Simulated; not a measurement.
**Current across vacuum gaps: Pd(110) / 4.0 Å vacuum / Pd(110) and others**

The current across several gaps between the same faces, first Pd(110) / 4.0 Å vacuum / Pd(110).

Program: an electronic-structure code. Level of theory: plane-wave DFT, PBE, PAW files; density and current solved under bias between two reservoirs (Landauer), atoms on ideal sites; PAW set soft_1. Results are calculated unless marked as measured.

**1. The structure**

The cell holds 34 atoms: 34 Pd. Its edges and angles: a = 2.751 Å, b = 3.890 Å, c = 62.008 Å, α = 90.0°, β = 90.0°, γ = 90.0°. It derives from Pd. Regions: left lead, 17 atoms (17 Pd); right lead, 17 atoms (17 Pd). Vacuum lies along c.

**2. Gap of 4.0 Å**

The density is solved on a 7×5 mesh with one point along the slab's normal, since vacuum closes the cell; the transmission takes a finer 20×14 mesh, because tunnelling weighs small parts of the zone. The current is taken at 300 K, and the energy step of 0.036 eV resolves that Fermi function; the density is filled with the wider smearing of 0.1 eV, which the coarser mesh needs. The outer part of each lead acts as a reservoir.

Input file input.yaml:

```yaml
crystal:
  lattice:
    - [2.7505039575, 0.0, 0.0]
    - [0.0, 3.8898, 0.0]
    - [0.0, 0.0, 62.0080633194]
  atoms:
    - { symbol: Pd, position: [0.0, 0.0, 0.1128885443] }
    - { symbol: Pd, position: [0.5, 0.5, 0.1350671434] }
    - { symbol: Pd, position: [0.0, 0.0, 0.1572457425] }
    - { symbol: Pd, position: [0.5, 0.5, 0.1794243416] }
    - { symbol: Pd, position: [0.0, 0.0, 0.2016029407] }
    - { symbol: Pd, position: [0.5, 0.5, 0.2237815399] }
    - { symbol: Pd, position: [0.0, 0.0, 0.245960139] }
    - { symbol: Pd, position: [0.5, 0.5, 0.2681387381] }
    - { symbol: Pd, position: [0.0, 0.0, 0.2903173372] }
    - { symbol: Pd, position: [0.5, 0.5, 0.3124959364] }
    - { symbol: Pd, position: [0.0, 0.0, 0.3346745355] }
    - { symbol: Pd, position: [0.5, 0.5, 0.3568531346] }
    - { symbol: Pd, position: [0.0, 0.0, 0.3790317337] }
    - { symbol: Pd, position: [0.5, 0.5, 0.4012103328] }
    - { symbol: Pd, position: [0.0, 0.0, 0.423388932] }
    - { symbol: Pd, position: [0.5, 0.5, 0.4455675311] }
    - { symbol: Pd, position: [0.0, 0.0, 0.4677461302] }
    - { symbol: Pd, position: [0.0, 0.0, 0.5322538698] }
    - { symbol: Pd, position: [0.5, 0.5, 0.5544324689] }
    - { symbol: Pd, position: [0.0, 0.0, 0.576611068] }
    - { symbol: Pd, position: [0.5, 0.5, 0.5987896672] }
    - { symbol: Pd, position: [0.0, 0.0, 0.6209682663] }
    - { symbol: Pd, position: [0.5, 0.5, 0.6431468654] }
    - { symbol: Pd, position: [0.0, 0.0, 0.6653254645] }
    - { symbol: Pd, position: [0.5, 0.5, 0.6875040636] }
    - { symbol: Pd, position: [0.0, 0.0, 0.7096826628] }
    - { symbol: Pd, position: [0.5, 0.5, 0.7318612619] }
    - { symbol: Pd, position: [0.0, 0.0, 0.754039861] }
    - { symbol: Pd, position: [0.5, 0.5, 0.7762184601] }
    - { symbol: Pd, position: [0.0, 0.0, 0.7983970593] }
    - { symbol: Pd, position: [0.5, 0.5, 0.8205756584] }
    - { symbol: Pd, position: [0.0, 0.0, 0.8427542575] }
    - { symbol: Pd, position: [0.5, 0.5, 0.8649328566] }
    - { symbol: Pd, position: [0.0, 0.0, 0.8871114557] }
kpoints:
  mp_grid: { grid: [7, 5, 1] }
hamiltonian:
  xc: pbe
  pseudopotentials: { kind: paw, paw: { folder: soft_1 } }
scf:
  occupations: { method: fermi_dirac, width: 0.1 }
  max_iter: 80
output:
  current_voltage:
    leads: [[7, 9], [24, 26]]
    bias: [0.4, 0.8]
    kmesh: [20, 14]
    de: 0.036
    electrode_ends: [16, 17]
  write_potential: true
  write_density: true
  volumetric_format: npy
  elf: true
```

The run is started by

```bash
> dft run input.yaml --threads 4 --pin off --max-ram 15360MiB --backend cpu --events-out ev --progress --plain --runs-dir out
```

Numbers of over 12 decimals in the logs are rounded to 6 here.

The log of the run:

```text
Engine: dft, aarch64-unknown-linux-gnu
Pseudopotentials: kind: paw
Pseudopotential: Pd, paw, valence charge 18, recommended cutoff 420 eV (normal), soft_1/Pd.paw
Functional definition: PBE
  parameter kappa = 0.804
  parameter beta = 0.066725
  exchange = pbe_x(kappa = kappa, mu = beta*pi^2/3)
  correlation = pbe_c(beta = beta)
Crystal: 34 atoms, lattice volume = 663.419 Å³
Basis set: ecut = 420 eV, 12995 PW (Γ)
Bands: 368, of which v1, the nominal top of the filled ones, is band 306 counted from 1 (305 counted from 0)
Symmetry: 8 space group operations
Space group: Pmmm (ITA 47), of the structure as read, at distance tolerance 8.7e-5 Å
k-points: 12 of 35
Non-local potential: Pd, projectors of the file, l = 0: 2, l = 1: 2, l = 2: 2, l = 3: 1
PAW form: soft (Blöchl's): semilocal exchange-correlation on the pseudo side does not see the compensation charge
PAW one-centre angular grid: Pd, 590 points (default); XC on 64 Gauss nodes
Initial density: superposition of atomic densities (neutral atoms: chi_scale 0, normalization atom)
Initial wavefunctions: pseudopotential atomic-orbital guess
Functional: x = pbe(κ = 0.804, μ = 0.219515), c = pbe(β = 0.066725)
SCF iter   1: F=—  HF=-237107.043007 eV  |F-HF|=—  |Δ(HF+E_count)|=         —  Δρ=1.36e-1  dr2=2.03e2  ethr=3.10e-3  ⟨swp⟩=5.5  Hψ=17039  notcnv=0  defer=282
preconditioner: auto → LDOS  [metal: Δε(μ)=0.021 eV  Ē_g=7.568 eV  σ=0.100 eV  W_gap=0.05  n_scr=196 (ndim 8)  ℏωp=26.6 eV  f_vac=0.229  D(μ)=68.95/eV (n_scr^D=902)  β→1.0]
SCF iter   2: F=—  HF=-237129.542262 eV  |F-HF|=—  |Δ(HF+E_count)|=    2.25e1  Δρ=1.81e-1  dr2=1.97e2  ethr=3.10e-3  ⟨swp⟩=3.4  Hψ=11492  notcnv=0  defer=387
SCF iter   3: F=—  HF=-237076.802792 eV  |F-HF|=—  |Δ(HF+E_count)|=    5.27e1  Δρ=3.05e-2  dr2=7.02e0  ethr=3.10e-3  ⟨swp⟩=2.2  Hψ=9169  notcnv=0  defer=488
SCF iter   4: F=—  HF=-237075.641241 eV  |F-HF|=—  |Δ(HF+E_count)|=    1.16e0  Δρ=5.60e-3  dr2=6.54e-1  ethr=1.15e-3  ⟨swp⟩=2.7  Hψ=7091  notcnv=0  defer=449
SCF iter   5: F=—  HF=-237075.561099 eV  |F-HF|=—  |Δ(HF+E_count)|=   8.01e-2  Δρ=2.06e-3  dr2=9.85e-2  ethr=1.07e-4  ⟨swp⟩=2.3  Hψ=6254  notcnv=0  defer=441
SCF iter   6: F=—  HF=-237075.564660 eV  |F-HF|=—  |Δ(HF+E_count)|=   3.56e-3  Δρ=1.20e-3  dr2=4.22e-2  ethr=1.61e-5  ⟨swp⟩=2.1  Hψ=5932  notcnv=0  defer=441
SCF iter   7: F=—  HF=-237075.561627 eV  |F-HF|=—  |Δ(HF+E_count)|=   3.03e-3  Δρ=5.90e-4  dr2=1.13e-2  ethr=6.89e-6  ⟨swp⟩=1.7  Hψ=4791  notcnv=0  defer=441
SCF iter   8: F=—  HF=-237075.561547 eV  |F-HF|=—  |Δ(HF+E_count)|=   7.95e-5  Δρ=3.41e-4  dr2=1.98e-3  ethr=1.85e-6  ⟨swp⟩=1.6  Hψ=4182  notcnv=0  defer=441
SCF iter   9: F=—  HF=-237075.561626 eV  |F-HF|=—  |Δ(HF+E_count)|=   7.82e-5  Δρ=1.30e-4  dr2=4.35e-4  ethr=3.23e-7  ⟨swp⟩=2.0  Hψ=5901  notcnv=0  defer=441
SCF iter  10: F=—  HF=-237075.561605 eV  |F-HF|=—  |Δ(HF+E_count)|=   2.02e-5  Δρ=4.96e-5  dr2=6.75e-5  ethr=7.11e-8  ⟨swp⟩=1.6  Hψ=4877  notcnv=0  defer=441
SCF iter  11: F=—  HF=-237075.561174 eV  |F-HF|=—  |Δ(HF+E_count)|=   4.31e-4  Δρ=2.72e-5  dr2=1.23e-5  ethr=1.10e-8  ⟨swp⟩=1.8  Hψ=5468  notcnv=0  defer=441
SCF iter  12: F=—  HF=-237075.561174 eV  |F-HF|=—  |Δ(HF+E_count)|=   1.27e-7  Δρ=1.15e-5  dr2=2.80e-6  ethr=2.01e-9  ⟨swp⟩=1.8  Hψ=5115  notcnv=0  defer=441
SCF iter  13: F=—  HF=-237075.561174 eV  |F-HF|=—  |Δ(HF+E_count)|=   1.27e-7  Δρ=6.01e-6  dr2=4.93e-7  ethr=4.58e-10  ⟨swp⟩=1.9  Hψ=4843  notcnv=0  defer=441
SCF iter  14: F=—  HF=-237075.561174 eV  |F-HF|=—  |Δ(HF+E_count)|=   2.74e-9  Δρ=2.57e-6  dr2=1.67e-7  ethr=1.63e-11  ⟨swp⟩=12.5  Hψ=18737  notcnv=0
SCF iter  15: F=-237075.561174 eV  HF=-237075.561174 eV  |F-HF|=4.08e-8  |Δ(HF+E_count)|=   1.37e-8  Δρ=1.38e-6  dr2=4.35e-8  ethr=1.63e-11  ⟨swp⟩=3.1  Hψ=9452  notcnv=0
SCF 1 converged in 15 iterations: F = -237075.561174 eV  dr2 = 4.35e-8
  greatest PAW one-centre occupation: 0.999 electrons in one spin orbital (limit 2), on the Pd atom at site 33 (counted from 0), in its partial waves of l = 0
bias +0 V, iteration  1: dr2 4.81e-1 eV, mean Fermi level 13.6800 eV
bias +0 V, iteration  2: dr2 1.63e-2 eV, mean Fermi level 13.6787 eV
bias +0 V, iteration  3: dr2 1.07e-2 eV, mean Fermi level 13.6815 eV
bias +0 V, iteration  4: dr2 1.53e-3 eV, mean Fermi level 13.6805 eV
bias +0 V, iteration  5: dr2 4.40e-4 eV, mean Fermi level 13.6810 eV
bias +0 V, iteration  6: dr2 5.59e-5 eV, mean Fermi level 13.6811 eV
bias +0 V, iteration  7: dr2 9.38e-6 eV, mean Fermi level 13.6810 eV
bias +0 V, iteration  8: dr2 3.32e-6 eV, mean Fermi level 13.6810 eV
bias +0 V, iteration  9: dr2 3.14e-7 eV, mean Fermi level 13.6810 eV
bias +0 V, iteration 10: dr2 6.38e-8 eV, mean Fermi level 13.6810 eV
bias +0.4 V, iteration  1: dr2 1.89e3 eV, mean Fermi level 13.7282 eV
bias +0.4 V, iteration  2: dr2 4.89e2 eV, mean Fermi level 13.6845 eV
bias +0.4 V, iteration  3: dr2 9.58e0 eV, mean Fermi level 13.6878 eV
bias +0.4 V, iteration  4: dr2 1.34e0 eV, mean Fermi level 13.6818 eV
bias +0.4 V, iteration  5: dr2 2.96e-2 eV, mean Fermi level 13.6820 eV
bias +0.4 V, iteration  6: dr2 1.82e-2 eV, mean Fermi level 13.6815 eV
bias +0.4 V, iteration  7: dr2 1.73e-3 eV, mean Fermi level 13.6817 eV
bias +0.4 V, iteration  8: dr2 3.37e-4 eV, mean Fermi level 13.6816 eV
bias +0.4 V, iteration  9: dr2 1.30e-4 eV, mean Fermi level 13.6816 eV
bias +0.4 V, iteration 10: dr2 5.72e-5 eV, mean Fermi level 13.6816 eV
bias +0.4 V, iteration 11: dr2 6.84e-6 eV, mean Fermi level 13.6816 eV
bias +0.4 V, iteration 12: dr2 2.74e-6 eV, mean Fermi level 13.6816 eV
bias +0.4 V, iteration 13: dr2 1.53e-7 eV, mean Fermi level 13.6816 eV
bias +0.4 V, iteration 14: dr2 3.93e-8 eV, mean Fermi level 13.6816 eV
bias +0.8 V, iteration  1: dr2 9.77e-1 eV, mean Fermi level 13.6843 eV
bias +0.8 V, iteration  2: dr2 1.55e1 eV, mean Fermi level 13.6774 eV
bias +0.8 V, iteration  3: dr2 6.34e-1 eV, mean Fermi level 13.6813 eV
bias +0.8 V, iteration  4: dr2 9.21e-2 eV, mean Fermi level 13.6820 eV
bias +0.8 V, iteration  5: dr2 4.49e-2 eV, mean Fermi level 13.6820 eV
bias +0.8 V, iteration  6: dr2 3.84e-3 eV, mean Fermi level 13.6822 eV
bias +0.8 V, iteration  7: dr2 1.51e-3 eV, mean Fermi level 13.6821 eV
bias +0.8 V, iteration  8: dr2 2.05e-4 eV, mean Fermi level 13.6822 eV
bias +0.8 V, iteration  9: dr2 3.66e-4 eV, mean Fermi level 13.6822 eV
bias +0.8 V, iteration 10: dr2 2.34e-4 eV, mean Fermi level 13.6822 eV
bias +0.8 V, iteration 11: dr2 5.97e-5 eV, mean Fermi level 13.6822 eV
bias +0.8 V, iteration 12: dr2 2.90e-5 eV, mean Fermi level 13.6822 eV
bias +0.8 V, iteration 13: dr2 3.07e-5 eV, mean Fermi level 13.6822 eV
bias +0.8 V, iteration 14: dr2 2.67e-6 eV, mean Fermi level 13.6822 eV
bias +0.8 V, iteration 15: dr2 1.36e-6 eV, mean Fermi level 13.6822 eV
bias +0.8 V, iteration 16: dr2 1.42e-6 eV, mean Fermi level 13.6822 eV
bias +0.8 V, iteration 17: dr2 2.21e-7 eV, mean Fermi level 13.6822 eV
bias +0.8 V, iteration 18: dr2 1.11e-7 eV, mean Fermi level 13.6822 eV
bias +0.8 V, iteration 19: dr2 6.76e-8 eV, mean Fermi level 13.6822 eV
transmission: 292 of 2904 steps passed
transmission: 581 of 2904 steps passed
[...]
transmission: 2992 of 2992 steps passed
WARN: The output density's exchange-correlation potential varies sharply where the density is thin. Do not read a vacuum level from v_tot or v_xc, or from such a field of the output density. On a cell that repeats whose density bears no net charge and no dipole along the vacuum's axis use v_es (v_loc + v_h of the components); under efield.dipole_correction with no amplitude use v_es + v_field, which holds any externa [...]
SCF converged after 15 iterations
Free energy (F): -237075.561174 eV
Harris-Foulkes:  -237075.561174 eV  (|F-HF|=4.08e-8)
Internal energy: -237073.346022 eV  (E = F + TS)
E sigma→0 (E₀):  -237074.453598 eV
Entropy (-TS):   -2.215152 eV (-65.152 meV/atom)
Fermi energy:    13.675642 eV
--- Per-component energies (eV) ---
  E_band       = -8356.923640
  E_kinetic    = 15258.403109
  E_local      = -1198471.033518  (includes V_loc(G=0)·N_el)
  E_nonlocal   = 12606.648129
  E_hartree    = 591355.743612
  E_xc         = -4707.438219
  E_vxc        = -5952.848491  (∫ρ·V_xc dr)
  E_paw        = -129571.784959  (= ΣΔE_a)
  E_vpaw       = -14509.530661  (= ΣTr[D̂ρ^β])
  E_aug_tail   = 0.008202  (compensation charges beyond the density's cutoff)
  E_ewald      = 476456.107622
  E_smearing   = -2.215152  (= −TS)
  E_closure    = 0.000000  (closes the sum)
  Σ components = -237075.561174   (vs F -237075.561174, Δ=0.00e0)
--- Band table (eV; the first three rows and the last of 12) ---
  k-point 0: bands = [... 302 lower, 13.4856, 13.4893, 13.5055, 13.5057, 13.5620, 13.5705, 13.5720, 13.6837, ... 58 higher]
  k-point 1: bands = [... 302 lower, 13.4465, 13.4498, 13.4505, 13.4510, 13.4682, 13.6008, 13.6012, 13.6234, ... 58 higher]
  k-point 2: bands = [... 302 lower, 13.3928, 13.3963, 13.3995, 13.3998, 13.5002, 13.5034, 13.5163, 13.5170, ... 58 higher]
  k-point 11: bands = [... 302 lower, 13.7720, 13.7722, 13.7808, 13.8004, 14.1388, 14.1590, 14.8256, 14.8587, ... 58 higher]
--- Current–voltage curve ---
  leads      : [7, 9] from 7.00 to 29.00 and [24, 26] from 33.00 to 55.01 Å, reservoirs outside 21.00 and 41.01
  electrodes : end at 29.00 and 33.00 Å
  density    : 415 bands, filled at a thermal energy of 1.000e-1 eV; current at 300 K
  bias (V)   current (A)   every other point   every other energy   edges, levels   drop (V)   electrons moved   misfit (meV)   iterations
        +0      0.0000e0            0.0000e0             0.0000e0        0.0000e0     +0.000            0.00e0           55.7   10
      +0.4     9.0228e-6           9.0344e-6            8.9767e-6       1.7975e-7     +0.375           8.85e-3           56.6   14
      +0.8     1.7260e-5           1.7084e-5            1.7261e-5       1.9790e-7     +0.759           1.85e-2           56.9   19
  At 0 V the conductance is 3.2117e-5 S, 3.0019e14 S/m².
```

It took 53 min on 4 threads of Arm Neoverse V1, shared host; peak memory 8.4 GiB; 3.1 h of CPU time.

This step gave:

| Quantity | Value |
| --- | --- |
| free energy | -237075.5612 eV |
| energy at zero smearing | -237074.4536 eV |
| Fermi energy | 13.68 eV |
| conductance at 0 V | 3.00e14 S/m² |
| conductance at 0 V per cell | 0.4145 G₀ |
| current at 0.4 V | 9.02e-6 A |
| voltage drop at 0.4 V | 0.3752 V |
| current at 0.8 V | 1.73e-5 A |
| voltage drop at 0.8 V | 0.7587 V |
| cell area | 10.70 Å² |
| I/V at the lowest positive bias, per cell | 0.2911 G₀ |

Cell area 10.699 Å². The current through one cell, I by bias:

```tsv
bias (V)	current through one cell, I (μA)
0.000	0
0.400	9.02
0.800	17.3
```

Curves for up to five of the biases; the window between the two Fermi levels is ±V/2. Transmission per spin, zone mean against energy, zero at the mean Fermi level; read off at these points:

```tsv
energy (eV)	0 V	0.4 V	0.8 V
-0.684	-	-	0.306
-0.612	-	-	0.332
-0.540	-	-	0.369
-0.504	-	-	0.343
-0.432	-	0.440	0.298
-0.360	-	0.459	0.266
-0.288	0.523	0.424	0.276
-0.216	0.608	0.372	0.268
-0.180	0.615	0.324	0.273
-0.108	0.565	0.295	0.268
-0.036	0.457	0.317	0.274
0.000	0.389	0.310	0.278
0.036	0.386	0.289	0.278
0.108	0.341	0.250	0.293
0.180	0.307	0.228	0.307
0.216	0.250	0.230	0.298
0.288	0.234	0.227	0.286
0.360	-	0.239	0.254
0.432	-	0.246	0.248
0.504	-	-	0.245
0.540	-	-	0.252
0.612	-	-	0.259
0.684	-	-	0.270
```

Table of open channels of the leads at 0 V, zone mean by energy, zero at the Fermi level:

```tsv
energy (eV)	channels left	channels right
-0.288	3.21	3.21
-0.252	3.15	3.15
-0.216	3.29	3.29
-0.180	3.46	3.46
-0.144	3.3	3.3
-0.108	3.11	3.11
-0.072	2.92	2.92
-0.036	2.55	2.55
0.000	2.20	2.20
0.036	1.99	1.99
0.072	1.78	1.78
0.108	1.60	1.60
0.144	1.55	1.55
0.180	1.52	1.52
0.216	1.18	1.18
0.252	1.13	1.13
0.288	0.896	0.896
```

The Hartree potential energy less that at 0 V, planar mean by z:

```tsv
z (Å)	0.4 V (eV)	0.8 V (eV)
0	0.00165	0.00556
2	0.0721	0.146
4	0.142	0.286
6	0.197	0.395
8	0.200	0.400
10	0.200	0.400
12	0.198	0.397
14	0.196	0.393
16	0.193	0.387
18	0.190	0.382
20	0.186	0.374
22	0.189	0.380
24	0.186	0.374
26	0.182	0.379
28	0.177	0.358
30	0.126	0.262
32	-0.135	-0.281
34	-0.177	-0.366
36	-0.183	-0.379
38	-0.186	-0.380
40	-0.190	-0.383
42	-0.188	-0.380
44	-0.191	-0.384
46	-0.192	-0.384
48	-0.195	-0.390
50	-0.197	-0.393
52	-0.198	-0.397
54	-0.199	-0.397
56	-0.195	-0.389
58	-0.140	-0.276
60	-0.0692	-0.135
```

Electrostatic potential energy in the ca plane at fractional y = 0.000, with atoms of Pd within 0.2 Å of it. With pseudopotentials it is smooth inside the atoms' cores, unlike the true potential.

Values in eV, 5 rows by 16 columns, each cell a mean:
```
-37  10 -25 -25  10 -37 -11   3 -41   2  -8 -38  11  18  18  18
  1  16   5   5  16   1  10  14  -1  14  11   1  16  18  18  18
 13  17  14  14  17  13  15  16  12  16  16  13  17  18  18  18
-12  14  -5  -5  14 -12   3  11 -15  10   5 -12  15  18  18  18
-45   9 -32 -33   9 -45 -16   0 -50  -2 -13 -46   9  18  18  18
```
Columns run along c (16.0 Å, from fractional 0.71 to 0.97 of the cell; values clipped at the 3rd and 97th percentile), rows up along a (2.8 Å). Atoms in or near the plane, at fractional coordinates: Pd at (0.75, 0.00), Pd at (0.80, 0.00), Pd at (0.84, 0.00), Pd at (0.89, 0.00).

Valence density in the ca plane at fractional y = 0.000, with atoms of Pd within 0.2 Å of it. It is the smooth field of the valence electrons, not physical close to the nuclei.

Values in e/Å³, 5 rows by 16 columns, each cell a mean:
```
 8  0  5  5  0  8  3  1  9  1  3  8  0  0  0  0
 1  0  1  1  0  1  0  0  1  0  0  1  0  0  0  0
 0  0  0  0  0  0  0  0  0  0  0  0  0  0  0  0
 3  0  2  2  0  3  1  0  3  0  1  3  0  0  0  0
10  1  7  7  1 10  4  1 12  2  4 11  0  0  0  0
```
Columns run along c (16.0 Å, from fractional 0.71 to 0.97 of the cell), rows up along a (2.8 Å). Atoms in or near the plane, at fractional coordinates: Pd at (0.75, 0.00), Pd at (0.80, 0.00), Pd at (0.84, 0.00), Pd at (0.89, 0.00).

ELF in the ca plane at fractional y = 0.000, with atoms of Pd within 0.2 Å of it. It is the smooth field of the valence electrons, not physical close to the nuclei.

Values, 5 rows by 16 columns, each cell a mean:
```
0.37 0.23 0.37 0.37 0.23 0.37 0.35 0.29 0.37 0.29 0.34 0.37 0.21 0.04 0.00 0.00
0.30 0.17 0.27 0.27 0.17 0.30 0.23 0.19 0.32 0.19 0.22 0.32 0.16 0.04 0.00 0.00
0.20 0.16 0.19 0.19 0.16 0.20 0.18 0.17 0.21 0.17 0.17 0.22 0.14 0.03 0.00 0.00
0.38 0.19 0.34 0.34 0.19 0.38 0.29 0.23 0.39 0.23 0.27 0.39 0.18 0.04 0.00 0.00
0.33 0.24 0.35 0.35 0.24 0.33 0.34 0.30 0.30 0.30 0.34 0.32 0.22 0.04 0.00 0.00
```
Columns run along c (16.0 Å, from fractional 0.71 to 0.97 of the cell), rows up along a (2.8 Å). Atoms in or near the plane, at fractional coordinates: Pd at (0.75, 0.00), Pd at (0.80, 0.00), Pd at (0.84, 0.00), Pd at (0.89, 0.00).

I/V at 0.4 V is 0.2911 G0 per cell. The conductance at 0 V is 1.4 times that: the 0 V transmission averaged over ±0.2 eV is 0.44; the step from there to 0.29 is the change of the transmission under bias.

By hand: at 0.8 V the transmission averages 0.278 per spin between −V/2 and V/2, so I ≈ G0 T V = 7.748×10⁻⁵ S × 0.278 × 0.8 V = 1.7e-5 A, against 1.7e-5 A from the program's sum.

(Part 1 of 2 ends here.)

[Logs are printed without paths, hosts, clocks, repeated set-up lines and the standing remarks that a program may print on its own settings, such as how far it seeks lower states.]

[Hosts, paths, dates, database ids (printed as entryN), source tags and the programs' standing remarks are cut or masked in the printed files.]
